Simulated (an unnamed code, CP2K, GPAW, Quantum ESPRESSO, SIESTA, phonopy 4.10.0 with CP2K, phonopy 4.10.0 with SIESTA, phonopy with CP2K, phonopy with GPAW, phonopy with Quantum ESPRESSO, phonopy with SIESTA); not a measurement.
# ScB (Pm-3m): phonons from several programs, part 2 of 2

Wanted: supercells of ScB (Pm-3m) of one size, with several sources of forces.

Quantum ESPRESSO 7.5; DFT LDA, scalar-relativistic, plane waves, JTH PAW pseudopotentials (first level; the others are named where they enter).

So far, highest frequency (cm⁻¹): step 5 (force constants by phonopy, Quantum ESPRESSO LDA (own cell)) 532; step 8 (force constants by phonopy, GPAW LDA (own cell)) 532.

The structure was built from a prototype and need not be the compound's stable phase.

## (11) From forces to phonons, SIESTA LDA DZ

Contents of phonons.py:

```python
import numpy as np
import phonopy

ph = phonopy.load('phonopy_disp.yaml', produce_fc=False, is_nac=False)
f = np.load('forces.npy')
ph.forces = f - f.mean(axis=1, keepdims=True)
ph.produce_force_constants()
ph.symmetrize_force_constants()
ph.run_mesh([2, 2, 2], is_gamma_center=True)
for q, w, x in zip(ph.mesh.qpoints, ph.mesh.weights, ph.mesh.frequencies):
    print('q', np.round(q, 4), 'weight', w, 'THz', np.round(x, 3))
ph.run_mesh([15, 15, 15], is_gamma_center=True)
ph.run_thermal_properties(temperatures=[100, 300], cutoff_frequency=0.05)
for t, F, S, C in zip(*ph.thermal_properties.thermal_properties):
    print(f'T {t:.0f} K  F {F:.3f} kJ/mol  S {S:.3f} J/K/mol  Cv {C:.3f} J/K/mol')
```

Launch:

```console
python phonons.py
```

Numbers from this step:

```
highest optical zone-centre mode (no LO-TO term)                   : 359.9 cm⁻¹
lowest optical zone-centre mode                                    : 359.9 cm⁻¹
lowest mode on the q mesh (acoustic ones at the zone centre apart) : 77.99 cm⁻¹
```

No LO-TO term; unit eigenvectors of the mass-weighted matrix. Modes at Γ, with each element's share of the kinetic energy:

```csv
mode,frequency (cm⁻¹),symmetry,Sc %,B %
1,0.0,T1u,81,19
2,0.0,T1u,81,19
3,0.0,T1u,81,19
4,359.9,T1u,19,81
5,359.9,T1u,19,81
6,359.9,T1u,19,81
```

Frequencies (cm⁻¹) at each irreducible wavevector; negative means imaginary. Frequencies by wavevector:

```csv
q (fractions),star,mode 1,mode 2,mode 3,mode 4,mode 5,mode 6
0 0 0,1,0,0,0,359.9,359.9,359.9
-0.5 0 0,3,178.1,178.1,350.3,350.3,352.8,479.2
-0.5 -0.5 0,3,77.99,122.8,122.8,389.2,563.7,563.7
-0.5 -0.5 -0.5,1,324.1,324.1,324.1,510,510,510
```

The highest mode goes from 532 cm⁻¹ in the first level to 564 cm⁻¹ in the same cell.

## (12) Side by side: Quantum ESPRESSO LDA JTH PAW 40 (own cell) and SIESTA LDA DZ

Modes are paired by rank here, not by symmetry.

Worked out from the results:

```
root-mean-square difference             : 16.82 cm⁻¹
largest difference                      : 32.16 cm⁻¹
root-mean-square difference on the path : 15.2 cm⁻¹
largest difference on the path          : 32.1 cm⁻¹
```

The 12 of 21 modes that differ most. Frequencies side by side:

```csv
q (reciprocal lattice),mode,Quantum ESPRESSO LDA JTH PAW 40 (own cell) (cm⁻¹),SIESTA LDA DZ (cm⁻¹)
-0.5 0 0,3,345.5,350.3
-0.5 0 0,6,454.4,479.2
-0.5 -0.5 0,1,87.54,77.99
-0.5 -0.5 0,2,119.3,122.8
-0.5 -0.5 0,5,531.6,563.7
-0.5 -0.5 0,6,531.6,563.7
-0.5 -0.5 -0.5,1,312.2,324.1
-0.5 -0.5 -0.5,2,312.2,324.1
-0.5 -0.5 -0.5,3,312.2,324.1
-0.5 -0.5 -0.5,4,480.2,510
-0.5 -0.5 -0.5,5,480.2,510
-0.5 -0.5 -0.5,6,480.2,510
```

Lines: Quantum ESPRESSO LDA JTH PAW 40 (own cell). The phonon branches at the labelled points (cm⁻¹):

```csv
point,branch 1,branch 2,branch 3,branch 4,branch 5,branch 6
Γ,0,0,0,361,361,361
halfway,122,122,242,357,357,412
X,176,176,346,351,351,454
halfway,139,149,206,372,477,495
M,88,119,119,392,532,532
halfway,120,133,236,364,413,461
Γ,0,0,0,361,361,361
halfway,168,186,186,443,443,450
R,312,312,312,480,480,480
halfway,132,211,244,419,486,498
X,176,176,346,351,351,454
R,312,312,312,480,480,480
halfway,226,226,229,438,512,512
M,88,119,119,392,532,532
```

The same for SIESTA LDA DZ:

```csv
point,branch 1,branch 2,branch 3,branch 4,branch 5,branch 6
Γ,0,0,0,360,360,360
X,178,178,350,350,353,479
M,78,123,123,389,564,564
Γ,0,0,0,360,360,360
R,324,324,324,510,510,510
X,178,178,350,350,353,479
R,324,324,324,510,510,510
M,78,123,123,389,564,564
```

Differences on the mesh leave out the acoustic modes at Γ and count each listed wavevector once.

The largest difference on the solved modes is 32.2 cm⁻¹, 6.0 % of the first level's highest frequency, between 532 and 564 cm⁻¹ as paired by rank.

## (13) Forces on displaced supercells, CP2K LDA SZV-MOLOPT-SR-GTH

Gaussian orbitals (SZV-MOLOPT-SR-GTH) carry the states and a plane-wave grid the density; both limit the forces.

This step: DFT LDA, Gaussian and plane waves, SZV-MOLOPT-SR-GTH basis, GTH pseudopotentials (CP2K 2026.2).

Contents of forces.py:

```python
import os
import numpy as np
from ase.io import read, write
from ase.units import Rydberg
from ase.calculators.cp2k import CP2K
from glob import glob

INP = '''&FORCE_EVAL
 &DFT
  &XC
   &XC_FUNCTIONAL PADE
   &END
  &END
  &MGRID
   REL_CUTOFF 60
  &END
  &QS
   EPS_DEFAULT 1E-12
  &END
  &KPOINTS
   SCHEME MONKHORST-PACK 2 2 2
   GAMMA_CENTERED T
  &END
  &SCF
   EPS_SCF 2E-8
   SCF_GUESS ATOMIC
   ADDED_MOS 32
   &DIAGONALIZATION
   &END
   &MIXING
    METHOD BROYDEN_MIXING
    ALPHA 0.2
    NBUFFER 10
   &END
   &SMEAR
    METHOD FERMI_DIRAC
    ELECTRONIC_TEMPERATURE 1160
   &END
  &END
 &END
&END'''

def calculator(label):
    return CP2K(command='mpirun -n 4 cp2k.psmp -s', label=label, xc=None, basis_set='SZV-MOLOPT-SR-GTH', basis_set_file='BASIS_MOLOPT',
                potential_file='GTH_POTENTIALS', pseudo_potential='GTH-PADE', cutoff=800 * Rydberg, max_scf=200,
                stress_tensor=False, print_level='MEDIUM', inp=INP)

forces = []
for name in sorted(glob('POSCAR-*')):
    atoms = read(name, format='vasp')
    atoms.calc = calculator(name.replace('POSCAR', 'disp'))
    forces.append(atoms.get_forces())
    print(name, 'energy', round(atoms.get_potential_energy(), 6), 'eV  largest force', round(float(abs(forces[-1]).max()), 5), 'eV/A', flush=True)
    atoms.calc.close()
np.save('forces.npy', np.array(forces))
```

Contents of POSCAR:

```
Sc B 
 1.0000000000000000
     2.9042186999999990    0.0000000000000000    0.0000000000000000
     0.0000000000000000    2.9042186999999990    0.0000000000000000
     0.0000000000000000    0.0000000000000000    2.9042186999999990
 Sc  B  
   1   1
Direct
  0.5000000000000000  0.5000000000000000  0.5000000000000000
  0.0000000000000000  0.0000000000000000  0.0000000000000000
```

Contents of displace.py:

```python
import phonopy
from phonopy.interface.calculator import read_crystal_structure, write_supercells_with_displacements

cell, info = read_crystal_structure('POSCAR', interface_mode='vasp')
ph = phonopy.Phonopy(cell, supercell_matrix=[2, 2, 2], primitive_matrix='P')
ph.generate_displacements(distance=0.02)
write_supercells_with_displacements('vasp', ph.supercell, ph.supercells_with_displacements)
ph.save('phonopy_disp.yaml')
print(len(ph.supercells_with_displacements), 'displaced supercells of', len(ph.supercell), 'atoms')
```

Launch:

```console
python displace.py
python forces.py
```

Numbers from this step:

| Property | Result |
| --- | --- |
| net force left over, by displaced cell | 5.00e-5, 3.00e-5 eV/Å |

The largest force components lie between 0.048 and 0.100 eV/Å.

## (14) Force constants by phonopy, CP2K LDA SZV-MOLOPT-SR-GTH

phonons.py is that of step 11.

Launch:

```console
python phonons.py
```

Numbers from this step:

```
share of modes beyond 3i cm⁻¹ on the dense interpolated mesh       : 0.3666
lowest frequency on the path                                       : -367.1 cm⁻¹
highest optical zone-centre mode (no LO-TO term)                   : 189.4 cm⁻¹
lowest optical zone-centre mode                                    : 189.4 cm⁻¹
lowest mode on the q mesh (acoustic ones at the zone centre apart) : -367.1 cm⁻¹
```

No LO-TO term; unit eigenvectors of the mass-weighted matrix. Modes at Γ, with each element's share of the kinetic energy:

```csv
mode,frequency (cm⁻¹),symmetry,Sc %,B %
1,0.0,T1u,81,19
2,0.0,T1u,81,19
3,0.0,T1u,81,19
4,189.4,T1u,19,81
5,189.4,T1u,19,81
6,189.4,T1u,19,81
```

Frequencies (cm⁻¹) at each irreducible wavevector; negative means imaginary. Frequencies by wavevector:

```csv
q (fractions),star,mode 1,mode 2,mode 3,mode 4,mode 5,mode 6
0 0 0,1,0,0,0,189.4,189.4,189.4
-0.5 0 0,3,-143.8,43.07,43.07,159.6,196.2,196.2
-0.5 -0.5 0,3,-140.7,-140.7,-81.31,292.3,489,489
-0.5 -0.5 -0.5,1,-367.1,-367.1,-367.1,260.8,260.8,260.8
```

The thermal lines of the log leave the imaginary modes out and are not taken as results.

The highest mode goes from 532 cm⁻¹ in the first level to 489 cm⁻¹ in the same cell. An imaginary mode of 367i cm⁻¹ appears.

## (15) The two compared: Quantum ESPRESSO LDA JTH PAW 40 (own cell) and CP2K LDA SZV-MOLOPT-SR-GTH 800

Numbers from this step:

```yaml
root_mean_square_difference: 318.4 cm⁻¹
largest_difference: 679.3 cm⁻¹
root_mean_square_difference_on_the_path: 276.4 cm⁻¹
largest_difference_on_the_path: 679.3 cm⁻¹
```

The 12 of 21 modes that differ most. Frequencies side by side:

```csv
q (reciprocal lattice),mode,Quantum ESPRESSO LDA JTH PAW 40 (own cell) (cm⁻¹),CP2K LDA SZV-MOLOPT-SR-GTH 800 (cm⁻¹)
-0.5 0 0,1,176.2,-143.8
-0.5 0 0,3,345.5,43.07
-0.5 0 0,6,454.4,196.2
-0.5 -0.5 0,1,87.54,-140.7
-0.5 -0.5 0,2,119.3,-140.7
-0.5 -0.5 0,3,119.3,-81.31
-0.5 -0.5 -0.5,1,312.2,-367.1
-0.5 -0.5 -0.5,2,312.2,-367.1
-0.5 -0.5 -0.5,3,312.2,-367.1
-0.5 -0.5 -0.5,4,480.2,260.8
-0.5 -0.5 -0.5,5,480.2,260.8
-0.5 -0.5 -0.5,6,480.2,260.8
```

Lines: Quantum ESPRESSO LDA JTH PAW 40 (own cell). Phonon branches along the path, in cm⁻¹:

```csv
point,branch 1,branch 2,branch 3,branch 4,branch 5,branch 6
Γ,0,0,0,361,361,361
halfway,122,122,242,357,357,412
X,176,176,346,351,351,454
halfway,139,149,206,372,477,495
M,88,119,119,392,532,532
halfway,120,133,236,364,413,461
Γ,0,0,0,361,361,361
halfway,168,186,186,443,443,450
R,312,312,312,480,480,480
halfway,132,211,244,419,486,498
X,176,176,346,351,351,454
R,312,312,312,480,480,480
halfway,226,226,229,438,512,512
M,88,119,119,392,532,532
```

The same for CP2K LDA SZV-MOLOPT-SR-GTH 800:

```csv
point,branch 1,branch 2,branch 3,branch 4,branch 5,branch 6
Γ,0,0,0,189,189,189
X,-144,43,43,160,196,196
M,-141,-141,-81,292,489,489
Γ,0,0,0,189,189,189
R,-367,-367,-367,261,261,261
X,-144,43,43,160,196,196
R,-367,-367,-367,261,261,261
M,-141,-141,-81,292,489,489
```

Differences on the mesh leave out the acoustic modes at Γ and count each listed wavevector once.

The largest difference on the solved modes is 679.3 cm⁻¹, 128 % of the first level's highest frequency, between 312 and 367i cm⁻¹ as paired by rank.

## (16) All levels side by side

Results are set side by side.

No LO-TO term in any row. Ladder, by row:

```csv
level,volume (Å³/atom),highest (cm⁻¹),mean of the real modes (cm⁻¹),"deepest imaginary point, path included (cm⁻¹; 0: none)",zero-point energy (eV/cell),supercell
Quantum ESPRESSO LDA JTH PAW 40 (own cell),12.25,531.6,309.2,0,0.115,2x2x2
GPAW LDA 650 (own cell),12.22,531.8,309.5,0,0.1151,2x2x2
SIESTA LDA DZ,12.25,563.7,318,0,0.1183,2x2x2
CP2K LDA SZV-MOLOPT-SR-GTH 800,12.25,489,249,-367.1,–,2x2x2
```

The highest mode spans 489.0 to 563.7 cm⁻¹ over the rows.

## (17) Summary of results

| Property | Result |
| --- | --- |
| space group after relaxation | Pm-3m |
| highest optical zone-centre mode (no LO-TO term) (first level) | 361.3 cm⁻¹ |
| lowest mode on the q mesh (acoustic ones at the zone centre apart) (first level) | 87.5 cm⁻¹ |
| highest frequency, Quantum ESPRESSO LDA JTH PAW 40 (own cell) | 531.6 cm⁻¹ |
| highest frequency, GPAW LDA 650 (own cell) | 531.8 cm⁻¹ |
| highest frequency, SIESTA LDA DZ | 563.7 cm⁻¹ |
| highest frequency, CP2K LDA SZV-MOLOPT-SR-GTH 800 | 489 cm⁻¹ |

What this shows: In the first level's cell, SIESTA LDA DZ misses Quantum ESPRESSO LDA JTH PAW 40 by 3.2 %, and CP2K LDA SZV-MOLOPT-SR-GTH 800, the farthest, misses it by 60 % of its highest frequency (root mean square). Each in its own relaxed cell, GPAW LDA 650 misses Quantum ESPRESSO LDA JTH PAW 40 by 0.085 % of its highest frequency (root mean square). With Quantum ESPRESSO LDA, ScB is stable on the wavevectors solved, and its spectrum reaches 532 cm⁻¹. Of the further levels GPAW LDA 650 (own cell) and SIESTA LDA DZ stand closest, 3.1 % apart by the same measure. Imaginary modes count as negative numbers here; near zero a small change of the force constants moves a frequency far, so these shares overstate differences in soft modes and another measure could rank the levels otherwise. The levels ran on unlike k meshes (2×2×2 and 6×6×6), which enters the differences in a metal. Where modes are paired by rank, a crossing of modes can hide larger changes than these shares show. These are harmonic frequencies at zero temperature: anharmonic shifts and linewidths and thermal expansion are left out. In a metal the frequencies hang on the k mesh and the smearing, most of all near Kohn anomalies. The unnamed code's run uses PAW files made for PBE under another functional. The q mesh stands for a supercell only 5.8 Å across, so branches between the solved wavevectors are rough. The structure is a hypothetical one, built on a prototype. The electrons are smeared by 0.0999611 and 0.1 eV in the forces, which acts like an electron temperature; in a metal or semimetal, modes can move by several per cent with it and with the k mesh.

[Host names and launcher messages were left out of these logs when they were recorded.]

[Logs are printed without paths, hosts, clocks, repeated set-up lines and the standing remarks that a program may print on its own settings, such as how far it seeks lower states.]

[Hosts, paths, dates, database ids (printed as entryN), source tags and the programs' standing remarks are cut or masked in the printed files.]
